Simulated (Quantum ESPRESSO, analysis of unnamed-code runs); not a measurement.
# Calculated records

**Vibrations at NVH in C (Fd-3m) from displaced atoms (Quantum ESPRESSO)**

The cell holds 64 atoms: 62 C, 1 N and 1 H. Its edges and angles: a = 7.064 Å, b = 7.064 Å, c = 7.064 Å, α = 90.0°, β = 90.0°, γ = 90.0°. It derives from C. Nearest the centre at fractional (0.500, 0.500, 0.500): H64 at 0.57 Å, C23 at 1.65 Å, C60 at 1.65 Å, C38 at 1.65 Å, N16 at 1.68 Å, C57 at 2.44 Å, C34 at 2.44 Å, C58 at 2.49 Å.

| Property | Result |
| --- | --- |
| method | Quantum ESPRESSO plane-wave DFT, LDA, GBRV 1.5 LDA potentials; relaxation of all atoms of a defect supercell at fixed charge in a uniform background (and 2 further levels or steps) |
| program | Quantum ESPRESSO 7.5 and analysis of the unnamed code runs 0.2.0 |
| settings of one run | cutoff 612.256 eV, 135 bands, valence N: 5.0, H: 1.0, C: 4.0 e, potential kinds N: us, H: us, C: us, LDA form PZ81 |
| cost | 31 runs, 5.8 min in all on 4 MPI ranks of Arm Neoverse V1, shared host (the runs of this entry) |
| notes | Limits: harmonic modes at zero temperature, one cell at the zone centre, and LDA’s own bond lengths, which move frequencies by a few per cent; hydrogen in a bridge or a short hydrogen bond is strongly anharmonic, and modes on the outer displaced atoms depend on the cut. |
| atoms displaced | 5 |
| highest modes | 3232, 1374, 1262, 1113 cm⁻¹ |
| highest mode lies on | H64, share 0.93 |

The highest mode lies at 3232 cm⁻¹, with a share of 0.93 on H64. In the relaxed cell the nearest neighbours of H64 are C23 at 1.08 Å, N16 at 1.91 Å and C38 at 1.95 Å.

[Hosts, paths, dates, database ids (printed as entryN), source tags and the programs' standing remarks are cut or masked in the printed files.]
